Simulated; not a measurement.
**1T-BiSeBr bilayer (like faces together) in a perpendicular field**

Wanted: the out-of-plane response of the 1T-BiSeBr bilayer (like faces together). A positive field points along +c.

Calculated with an electronic-structure code; plane-wave DFT, LDA, built-in PAW, in the first sound run; inputs show where later runs differ.

**1. Starting point**

The cell holds 6 atoms: 2 Br, 2 Bi and 2 Se. Cell: a = 4.220 Å, b = 4.220 Å, c = 49.210 Å, α = 90.0°, β = 90.0°, γ = 120.0°. Regions: layer 1: 1T-BiSeBr, 3 atoms (1 Br, 1 Bi and 1 Se); layer 2: 1T-BiSeBr, 3 atoms (1 Br, 1 Bi and 1 Se). Vacuum lies along c.

**2. Relaxation**

The starting cell is a guess, so the in-plane lattice and the atoms are relaxed first, with the slab cut off from its images along the normal.

input.yaml reads:

```yaml
crystal:
  lattice:
    - [4.22, 0.0, 0.0]
    - [-2.11, 3.654627204, 0.0]
    - [0.0, 0.0, 49.2102558455]
  atoms:
    - { symbol: Br, position: [0.6666666667, 0.3333333333, 0.4074353944] }
    - { symbol: Bi, position: [0.0, 0.0, 0.4392644707] }
    - { symbol: Se, position: [0.3333333333, 0.6666666667, 0.4685025007] }
    - { symbol: Br, position: [0.0, 0.0, 0.5925646056] }
    - { symbol: Bi, position: [0.3333333333, 0.6666666667, 0.5607355293] }
    - { symbol: Se, position: [0.6666666667, 0.3333333333, 0.5314974993] }
  periodic: [true, true, false]
kpoints:
  mp_grid: { grid: [12, 12, 1] }
hamiltonian:
  xc: lda
scf:
  occupations: { method: fermi_dirac, width: 0.05 }
  convergence: { dr2_threshold: 1.0e-09 }
relax:
  f_tol: 0.004
  max_steps: 90
  cell: {}
output:
  write_potential: true
  write_density: true
  volumetric_format: npy
```

The run is started by

```bash
$ dft run input.yaml --threads 4 --pin off --max-ram 12288MiB --backend cpu --events-out ev --progress --plain --runs-dir out
```

Numbers of over 12 decimals in the logs are rounded to 6 here.

The log of the run:

```text
Warning: relax.cell: scf.convergence.dr2_threshold = 1e-9 eV is looser than the 1.64292692679e-10 eV advised for a relaxation that steers and ends on the stress (1e-10 eV for each atom of the cell: 6, times the square of relax.cell.stress_2d_tol = 0.05 N/m over 19.1 Å (the atoms' height at the walk's start and 5 Å past either face), 2.616e-2 GPa, over a crystal's default 0.05). What an SCF threshold leaves in a stress goes as its square root, and in the free energy as the threshold itself, and one threshold admits the most on a small cell: [figures from the program's tests cut] Set scf.convergence.dr2_threshold to 1.64292692679e-10 eV or tighter. [rest of the remark cut]
Engine: dft, aarch64-unknown-linux-gnu
Pseudopotentials: kind: paw
Pseudopotential: Br, paw, valence charge 7, recommended cutoff 420 eV (normal), Br.paw
Pseudopotential: Bi, paw, valence charge 15, recommended cutoff 420 eV (normal), Bi.paw
Pseudopotential: Se, paw, valence charge 16, recommended cutoff 420 eV (normal), Se.paw
Functional definition: SPW92
  exchange = slater_x
  correlation = pw_c
Crystal: 6 atoms, lattice volume = 758.946 Å³
Basis set: ecut = 420 eV, 14763 PW (Γ)
Bands: 46, of which v1, the nominal top of the filled ones, is band 38 counted from 1 (37 counted from 0)
Symmetry: 6 space group operations
Space group: P3m1 (ITA 156), of the structure as read, at distance tolerance 9.1e-5 Å
k-points: 19 of 144 (time reversal used)
Non-local potential: Br, projectors of the file, l = 0: 2, l = 1: 2, l = 2: 2
Non-local potential: Bi, projectors of the file, l = 0: 2, l = 1: 2, l = 2: 2, l = 3: 2
Non-local potential: Se, projectors of the file, l = 0: 2, l = 1: 2, l = 2: 3, l = 3: 1
PAW form: soft (Blöchl's): semilocal exchange-correlation on the pseudo side does not see the compensation charge
PAW frozen core: Br, regenerated for the run's functional, and the local potential with it (the file was generated under x = pbe(κ = 0.804, μ = 0.219515), c = pbe(β = 0.066725))
PAW frozen core: Bi, regenerated for the run's functional, and the local potential with it (the file was generated under x = pbe(κ = 0.804, μ = 0.219515), c = pbe(β = 0.066725))
PAW frozen core: Se, regenerated for the run's functional, and the local potential with it (the file was generated under x = pbe(κ = 0.804, μ = 0.219515), c = pbe(β = 0.066725))
PAW one-centre angular grid: Br, 110 points (default); XC on 64 Gauss nodes
PAW one-centre angular grid: Bi, 590 points (default); XC on 64 Gauss nodes
PAW one-centre angular grid: Se, 590 points (default); XC on 64 Gauss nodes
Initial density: superposition of atomic densities (neutral atoms: chi_scale 0, normalization atom), corrected by the library's trained network
Initial wavefunctions: pseudopotential atomic-orbital guess
Functional: x = slater, c = lda
SCF iter   1: F=—  HF=-40328.561126 eV  |F-HF|=—  |Δ(HF+E_count)|=         —  Δρ=2.22e-3  dr2=4.58e-2  ethr=1.77e-3  ⟨swp⟩=19.4  Hψ=6000  notcnv=0  defer=4
preconditioner: auto → Resta (q_TF=auto, 1.859 Å⁻¹)  ε∞=1.7  [insulator: Δε(μ)=0.522 eV  Ē_g=9.634 eV  σ=0.050 eV  W_gap=0.99  n_scr=94 (ndim 8)  ℏωp=8.1 eV  f_vac=0.745  D(μ)=0.01/eV (n_scr^D=0)  ε∞_Penn≈1.7  vacuum switching on, ρ_ref=6.7e-3 e/Å³]
SCF iter   2: F=—  HF=-40328.554909 eV  |F-HF|=—  |Δ(HF+E_count)|=   6.22e-3  Δρ=1.23e-3  dr2=4.01e-2  ethr=6.02e-5  ⟨swp⟩=3.4  Hψ=1994  notcnv=0  defer=38
SCF iter   3: F=—  HF=-40328.555376 eV  |F-HF|=—  |Δ(HF+E_count)|=   4.67e-4  Δρ=1.03e-3  dr2=4.65e-2  ethr=5.27e-5  ⟨swp⟩=2.5  Hψ=1153  notcnv=0  defer=38
SCF iter   4: F=—  HF=-40328.550657 eV  |F-HF|=—  |Δ(HF+E_count)|=   4.72e-3  Δρ=2.93e-4  dr2=4.66e-4  ethr=5.27e-5  ⟨swp⟩=2.1  Hψ=1078  notcnv=0  defer=38
SCF iter   5: F=—  HF=-40328.550744 eV  |F-HF|=—  |Δ(HF+E_count)|=   8.79e-5  Δρ=9.87e-5  dr2=4.08e-4  ethr=6.13e-7  ⟨swp⟩=3.1  Hψ=1636  notcnv=0  defer=38
SCF iter   6: F=—  HF=-40328.550710 eV  |F-HF|=—  |Δ(HF+E_count)|=   3.45e-5  Δρ=6.14e-5  dr2=6.52e-5  ethr=5.36e-7  ⟨swp⟩=1.9  Hψ=971  notcnv=0  defer=38
SCF iter   7: F=—  HF=-40328.550711 eV  |F-HF|=—  |Δ(HF+E_count)|=   1.30e-6  Δρ=2.07e-5  dr2=5.51e-6  ethr=8.58e-8  ⟨swp⟩=2.6  Hψ=1433  notcnv=0  defer=38
SCF iter   8: F=—  HF=-40328.550410 eV  |F-HF|=—  |Δ(HF+E_count)|=   3.02e-4  Δρ=8.59e-6  dr2=9.40e-7  ethr=7.25e-9  ⟨swp⟩=2.6  Hψ=1427  notcnv=0  defer=38
SCF iter   9: F=—  HF=-40328.550410 eV  |F-HF|=—  |Δ(HF+E_count)|=   5.39e-7  Δρ=1.55e-6  dr2=2.41e-8  ethr=1.24e-9  ⟨swp⟩=2.3  Hψ=1418  notcnv=0  defer=38
SCF iter  10: F=—  HF=-40328.550410 eV  |F-HF|=—  |Δ(HF+E_count)|=   3.20e-8  Δρ=5.11e-7  dr2=3.98e-9  ethr=3.17e-11  ⟨swp⟩=3.1  Hψ=1858  notcnv=0  defer=38
SCF iter  11: F=-40328.550410 eV  HF=-40328.550410 eV  |F-HF|=1.09e-10  |Δ(HF+E_count)|=  6.04e-10  Δρ=1.36e-7  dr2=2.46e-10  ethr=1.32e-12  ⟨swp⟩=12.1  Hψ=6858  notcnv=0
SCF 1 converged in 11 iterations: F = -40328.550410 eV  dr2 = 2.46e-10
  greatest PAW one-centre occupation: 1.000 electrons in one spin orbital (limit 2), on the Se atom at site 2 (counted from 0), in its partial waves of l = 2
relax step   1: F+E_penalty+E_count = -40328.55041016 eV  Δ(F+E_penalty+E_count) = +0.000e0 eV  max|allowed force component| = 1.084e0 eV/Å  Δτ_max = 0.0000 Å  P = +1.116 N/m  Ω = 758.946 Å³  fix = [c, alpha, beta]  reactions: c +0.000 N/m  (11 SCF iters, accepted)
Crystal: 6 atoms, lattice volume = 750.978 Å³
Basis set: ecut = 420 eV, 14439 PW (Γ)
Initial density: handed on by an earlier stage of this run
Initial wavefunctions: those handed on with the density
iter 1 solved again at ethr=8.74e-4 eV; its pass at ethr=3.10e-3 eV (dr2=6.64e-1 eV) is discarded
SCF iter   1: F=—  HF=-40328.951923 eV  |F-HF|=—  |Δ(HF+E_count)|=         —  Δρ=3.31e-3  dr2=6.67e-1  ethr=8.74e-4  ⟨swp⟩=1.9  Hψ=5114  notcnv=0
preconditioner: auto → Resta (q_TF=auto, 1.862 Å⁻¹)  ε∞=1.8  [insulator: Δε(μ)=0.684 eV  Ē_g=9.334 eV  σ=0.050 eV  W_gap=1.00  n_scr=94 (ndim 8)  ℏωp=8.1 eV  f_vac=0.738  D(μ)=0.00/eV (n_scr^D=0)  ε∞_Penn≈1.8  vacuum switching on, ρ_ref=6.3e-3 e/Å³]
SCF iter   2: F=—  HF=-40329.092495 eV  |F-HF|=—  |Δ(HF+E_count)|=   1.41e-1  Δρ=6.08e-3  dr2=2.38e0  ethr=8.74e-4  ⟨swp⟩=5.8  Hψ=2054  notcnv=0  defer=14  recentre
SCF iter   3: F=—  HF=-40328.874036 eV  |F-HF|=—  |Δ(HF+E_count)|=   2.18e-1  Δρ=1.66e-3  dr2=8.07e-2  ethr=8.74e-4  ⟨swp⟩=3.9  Hψ=1490  notcnv=0  defer=38
SCF iter   4: F=—  HF=-40328.860120 eV  |F-HF|=—  |Δ(HF+E_count)|=   1.39e-2  Δρ=4.87e-4  dr2=2.87e-3  ethr=1.06e-4  ⟨swp⟩=2.9  Hψ=1435  notcnv=0  defer=38
[...]
SCF iter  10: F=—  HF=-40328.926165 eV  |F-HF|=—  |Δ(HF+E_count)|=  7.49e-10  Δρ=5.07e-7  dr2=3.65e-9  ethr=2.52e-11  ⟨swp⟩=3.3  Hψ=1699  notcnv=0  defer=8
SCF iter  11: F=-40328.926165 eV  HF=-40328.926165 eV  |F-HF|=2.69e-10  |Δ(HF+E_count)|=  3.42e-10  Δρ=2.04e-7  dr2=2.73e-10  ethr=1.32e-12  ⟨swp⟩=11.7  Hψ=6683  notcnv=0
SCF 3 converged in 11 iterations: F = -40328.926165 eV  dr2 = 2.73e-10
relax step   3: F+E_penalty+E_count = -40328.92616463 eV  Δ(F+E_penalty+E_count) = -6.681e-2 eV  max|allowed force component| = 1.256e-1 eV/Å  Δτ_max = 0.1506 Å  P = -1.019 N/m  Ω = 724.837 Å³  energy of the carried Pulay correction = +1.479e-3 eV  fix = [c, alpha, beta]  reactions: c -0.000 N/m  (11 SCF iters, accepted)
[...]
relax step   4: F+E_penalty+E_count = -40328.94496746 eV  Δ(F+E_penalty+E_count) = -1.880e-2 eV  max|allowed force component| = 8.360e-2 eV/Å  Δτ_max = 0.1034 Å  P = -0.210 N/m  Ω = 711.828 Å³  energy of the carried Pulay correction = +2.061e-3 eV  fix = [c, alpha, beta]  reactions: c -0.000 N/m  (11 SCF iters, accepted)
[...]
relax step   5: F+E_penalty+E_count = -40328.94643141 eV  Δ(F+E_penalty+E_count) = -1.464e-3 eV  max|allowed force component| = 4.425e-2 eV/Å  Δτ_max = 0.0251 Å  P = +0.072 N/m  Ω = 707.268 Å³  energy of the carried Pulay correction = +2.267e-3 eV  fix = [c, alpha, beta]  reactions: c +0.000 N/m  (10 SCF iters, accepted)
[...]
relax step   6: F+E_penalty+E_count = -40328.94658272 eV  Δ(F+E_penalty+E_count) = -1.513e-4 eV  max|allowed force component| = 1.010e-2 eV/Å  Δτ_max = 0.0041 Å  P = -0.001 N/m  Ω = 707.090 Å³  energy of the carried Pulay correction = +2.275e-3 eV  fix = [c, alpha, beta]  reactions: c -0.000 N/m  (8 SCF iters, accepted)
[...]
relax step   7: F+E_penalty+E_count = -40328.94658211 eV  Δ(F+E_penalty+E_count) = +6.117e-7 eV  max|allowed force component| = 2.723e-4 eV/Å  Δτ_max = 0.0016 Å  P = +0.002 N/m  Ω = 707.341 Å³  energy of the carried Pulay correction = +2.264e-3 eV  fix = [c, alpha, beta]  reactions: c +0.000 N/m  (7 SCF iters, accepted)
Initial wavefunctions: pseudopotential atomic-orbital guess (no wavefunctions were taken with the density)
iter 1 solved again at ethr=1.21e-6 eV; its pass at ethr=3.10e-3 eV (dr2=9.17e-4 eV) is discarded
SCF iter   1: F=—  HF=-40328.944331 eV  |F-HF|=—  |Δ(HF+E_count)|=         —  Δρ=3.84e-5  dr2=1.64e-6  ethr=1.21e-6  ⟨swp⟩=5.5  Hψ=9265  notcnv=0
eigensolver tolerance schedule: the retry pair's looser diagonalisation over-reported the residual by 559.33 of it (diagonalisation noise at 0.28 of the residual, at the tolerance the schedule requests for it); recorded, not acted on — ethr = c·dr2/N_el stays at c = 1.0e-1
SCF iter   2: F=—  HF=-40328.944382 eV  |F-HF|=—  |Δ(HF+E_count)|=   5.17e-5  Δρ=1.97e-5  dr2=4.63e-7  ethr=2.15e-9  ⟨swp⟩=4.6  Hψ=2440  notcnv=0
SCF iter   3: F=—  HF=-40328.944383 eV  |F-HF|=—  |Δ(HF+E_count)|=   2.42e-7  Δρ=4.69e-6  dr2=7.14e-7  ethr=6.09e-10  ⟨swp⟩=3.1  Hψ=1591  notcnv=0
SCF iter   4: F=—  HF=-40328.944383 eV  |F-HF|=—  |Δ(HF+E_count)|=   1.78e-8  Δρ=3.66e-6  dr2=5.16e-7  ethr=6.09e-10  ⟨swp⟩=2.4  Hψ=1085  notcnv=0
SCF iter   5: F=—  HF=-40328.944383 eV  |F-HF|=—  |Δ(HF+E_count)|=   3.01e-8  Δρ=1.79e-6  dr2=7.73e-8  ethr=6.09e-10  ⟨swp⟩=1.3  Hψ=936  notcnv=0
SCF iter   6: F=—  HF=-40328.944383 eV  |F-HF|=—  |Δ(HF+E_count)|=   3.21e-9  Δρ=6.33e-7  dr2=1.48e-8  ethr=1.02e-10  ⟨swp⟩=1.9  Hψ=1055  notcnv=0
SCF iter   7: F=-40328.944383 eV  HF=-40328.944383 eV  |F-HF|=2.69e-10  |Δ(HF+E_count)|=   1.40e-9  Δρ=2.01e-7  dr2=3.08e-10  ethr=1.32e-12  ⟨swp⟩=15.3  Hψ=7679  notcnv=0
SCF 8 converged in 7 iterations: F = -40328.944383 eV  dr2 = 3.08e-10
relax step   8: F+E_penalty+E_count = -40328.94438253 eV  Δ(F+E_penalty+E_count) = +2.200e-3 eV  max|allowed force component| = 4.658e-4 eV/Å  Δτ_max = 0.0000 Å  P = -0.001 N/m  Ω = 707.341 Å³  fix = [c, alpha, beta]  reactions: c -0.000 N/m  stress off target by 8.93e-4 N/m on what of the cell is left free  SCF on the basis re-selected at this cell (its energy is not comparable with the rows above)  (7 SCF iters)
basis re-selected at this cell: Δ(F+E_penalty+E_count) = +2.200e-3 eV, ΔP = -0.003 N/m vs the last step (what re-selecting the basis moved, of the pressure what is left beyond the Pulay correction that the steps carried, after the strain that the cell walked since its last selection, with what the two solves' SCF thresholds leave and, on support functions, any second-order correction that the steps lacked; it is no m [...]
WARN: The output density's exchange-correlation potential varies sharply where the density is thin. Do not read a vacuum level from v_tot or v_xc, or from such a field of the output density. On a cell that repeats whose density bears no net charge and no dipole along the vacuum's axis use v_es (v_loc + v_h of the components); under efield.dipole_correction with no amplitude use v_es + v_field, which holds any externa [...]
SCF converged after 7 iterations
Free energy (F): -40328.944383 eV
Harris-Foulkes:  -40328.944383 eV  (|F-HF|=2.69e-10)
Internal energy: -40328.944381 eV  (E = F + TS)
E sigma→0 (E₀):  -40328.944382 eV
Entropy (-TS):   -0.000002 eV (-0.000 meV/atom)
Fermi energy:    -5.562629 eV
--- Per-component energies (eV) ---
  E_band       = -2074.284323
  E_kinetic    = 1110.129365
  E_local      = -334483.573720  (includes V_loc(G=0)·N_el)
  E_nonlocal   = 97.217660
  E_hartree    = 166037.019046
  E_xc         = -1032.082517
  E_vxc        = -697.492610  (∫ρ·V_xc dr)
  E_paw        = -28679.801235  (= ΣΔE_a)
  E_vpaw       = -174.601614  (= ΣTr[D̂ρ^β])
  E_aug_tail   = -0.002234  (compensation charges beyond the density's cutoff)
  E_ewald      = 156617.311277
  E_core_change = 4.837977  (= ΣΔE_core)
  E_smearing   = -0.000002  (= −TS)
  E_closure    = 0.000000  (closes the sum)
  Σ components = -40328.944383   (vs F -40328.944383, Δ=0.00e0)
--- Forces (eV/Å), atoms counted from 1 ---
  atom   1  Br     0.00000000     0.00000000    -0.00009607
  atom   2  Bi     0.00000000     0.00000000    -0.00038664
  atom   3  Se     0.00000000    -0.00000000     0.00034932
  atom   4  Br     0.00000000     0.00000000    -0.00021386
  atom   5  Bi     0.00000000     0.00000000     0.00008311
  atom   6  Se    -0.00000000    -0.00000000    -0.00043487
  max |Σ_I F_I| component: 6.99e-4 eV/Å
--- 2D stress c σ (N/m, compression-positive) ---
       -0.000893      -0.000000      -0.000000
       -0.000000      -0.000893       0.000000
       -0.000000       0.000000      -0.000000
  P = ½ c Tr σ = -0.0009 N/m
--- Band table (eV; the first three rows and the last of 19) ---
  k-point 0: bands = [... 34 lower, -7.5063, -7.2340, -7.2340, -6.0473, -5.1065, -4.8978, -3.8009, -3.8009, ... 4 higher]
  k-point 1: bands = [... 34 lower, -7.5339, -7.2510, -6.9264, -6.1480, -4.7721, -4.6566, -3.7666, -3.6942, ... 4 higher]
  k-point 2: bands = [... 34 lower, -7.5071, -7.3085, -6.6913, -6.4820, -4.4989, -4.1989, -3.4868, -3.4520, ... 4 higher]
  k-point 18: bands = [... 34 lower, -8.1396, -7.6813, -7.0561, -6.8593, -3.5224, -3.3793, -2.9270, -2.4416, ... 4 higher]
  the weakly bound empty levels are not read free of the cell's end (no_gap_told)
--- Relaxed structure (7 steps of the walk, 7 accepted, 1 SCFs on fresh bases) ---
  F+E_penalty+E_count = -40328.94438253 eV   max|allowed force component| = 4.658e-4 eV/Å   (the final SCF, on the basis selected at the relaxed cell)
  cell:  # Å, volume = 707.3406 Å³
    - [4.074001, 0, 0]
    - [-2.037001, 3.528189, 0]
    - [0, 0, 49.2102558455]
  atoms:
    - { symbol: Br, position: [0.666667, 0.333333, 0.403266] }
    - { symbol: Bi, position: [3.3260257593497293e-18, 0, 0.441489] }
    - { symbol: Se, position: [0.333333, 0.666667, 0.473180] }
    - { symbol: Br, position: [6.157408933027471e-18, 0, 0.596683] }
    - { symbol: Bi, position: [0.333333, 0.666667, 0.558518] }
    - { symbol: Se, position: [0.666667, 0.333333, 0.526863] }
```

It took 2.7 min on 4 threads of Arm Neoverse V2, shared host; peak memory 1.3 GiB.

Relaxation path:

```
step  energy less that of the first step (eV)  largest force component (eV/Å)  volume (Å³)
   1                                   0.0000                          1.0835       758.95
   2                                  -0.3089                          0.2009       750.98
   3                                  -0.3758                          0.1256       724.84
   4                                  -0.3946                          0.0836       711.83
   5                                  -0.3960                          0.0442       707.27
   6                                  -0.3962                          0.0101       707.09
   7                                  -0.3962                          0.0003       707.34
  8*                                  -0.3940                          0.0005       707.34
```

Relaxation steps marked * repeat the geometry before them on a plane-wave basis chosen anew for their cell, so energy and pressure can jump there.

The run keeps the 6 symmetry operations that it works with, so distortions that break them were not tested.

```
cell as run  before  after  change
      a (Å)   4.220  4.074  -3.5 %
      b (Å)   4.220  4.074  -3.5 %
```

The atoms that moved most (Å, along periodic axes as changes of fractional coordinates times the final cell, across vacuum about the mean position):

```
atom     dx     dy      dz  length
 Se3  0.000  0.000   0.230   0.230
 Se6  0.000  0.000  -0.228   0.228
 Br1  0.000  0.000  -0.205   0.205
 Br4  0.000  0.000   0.203   0.203
 Bi2  0.000  0.000   0.109   0.109
 Bi5  0.000  0.000  -0.109   0.109
```

Final coordinates:

```xyz
6
Lattice="4.0740 0.0000 0.0000 -2.0370 3.5282 0.0000 0.0000 0.0000 49.2103" Properties=species:S:1:pos:R:3
Br    2.0370    1.1761   19.8448
Bi    0.0000    0.0000   21.7258
Se    0.0000    2.3521   23.2853
Br    0.0000    0.0000   29.3629
Bi    0.0000    2.3521   27.4848
Se    2.0370    1.1761   25.9271
```

The lattice constant a goes from 4.220 to 4.074 Å.

(Continued in part 2 of 4.)

[Logs are printed without paths, hosts, clocks, repeated set-up lines and the standing remarks that a program may print on its own settings, such as how far it seeks lower states.]

[Hosts, paths, dates, database ids (printed as entryN), source tags and the programs' standing remarks are cut or masked in the printed files.]

[Maps of the electrostatic potential energy from the program leave out the sawtooth potential of an applied field or a dipole correction, so their vacuum need not be flat; planar profiles and work functions include it.]
